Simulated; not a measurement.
# Calculated records

### V2CO2 monolayer: relaxing the cell for a phonon run

The cell holds 5 atoms: 1 C, 2 V and 2 O. Its edges and angles: a = 2.864 Å, b = 2.864 Å, c = 32.600 Å, α = 90.0°, β = 90.0°, γ = 120.0°. Vacuum lies along c.

```xyz
5
Lattice="2.8642 0.0000 0.0000 -1.4321 2.4805 0.0000 0.0000 0.0000 32.6000" Properties=species:S:1:pos:R:3
C     0.0000    0.0000   10.0000
V     0.0000    1.6537   11.1781
V     1.4321    0.8268    8.8219
O     1.4321    0.8268   12.1894
O     0.0000    1.6537    7.8106
```

| Property | Result |
| --- | --- |
| method | DFT PBEsol, scalar-relativistic, plane waves, PAW |
| program | unnamed code |
| settings of one run | cutoff 420 eV, 18×18×1 k-mesh, Methfessel-Paxton occupations, smearing width 0.15 eV |
| cost | 4 runs, 35 s in all on 8 threads of Arm Neoverse V1, shared host (the runs of this entry) |
| notes | This run has no spin polarisation, although V can carry a moment. Values taken over the cell’s volume include its vacuum. The program’s warnings: xc potential rough in thin density. The runs are without spin polarisation, although V often carries a moment. The starting cell was built on a prototype and not taken from a measurement. |
| space group after relaxation (within 0.01 Å) | P-3m1 |
| lattice constant a | 2.864 Å |
| lattice constant b | 2.864 Å |
| area per atom | 1.42 Å² |

The largest force component left is 0.61 meV/Å, within the tolerances set. The relaxation keeps the symmetry of its start, so it says nothing on stability against lower symmetry.

[Logs are printed without paths, hosts, clocks, repeated set-up lines and the standing remarks that a program may print on its own settings, such as how far it seeks lower states.]

[Hosts, paths, dates, database ids (printed as entryN), source tags and the programs' standing remarks are cut or masked in the printed files.]
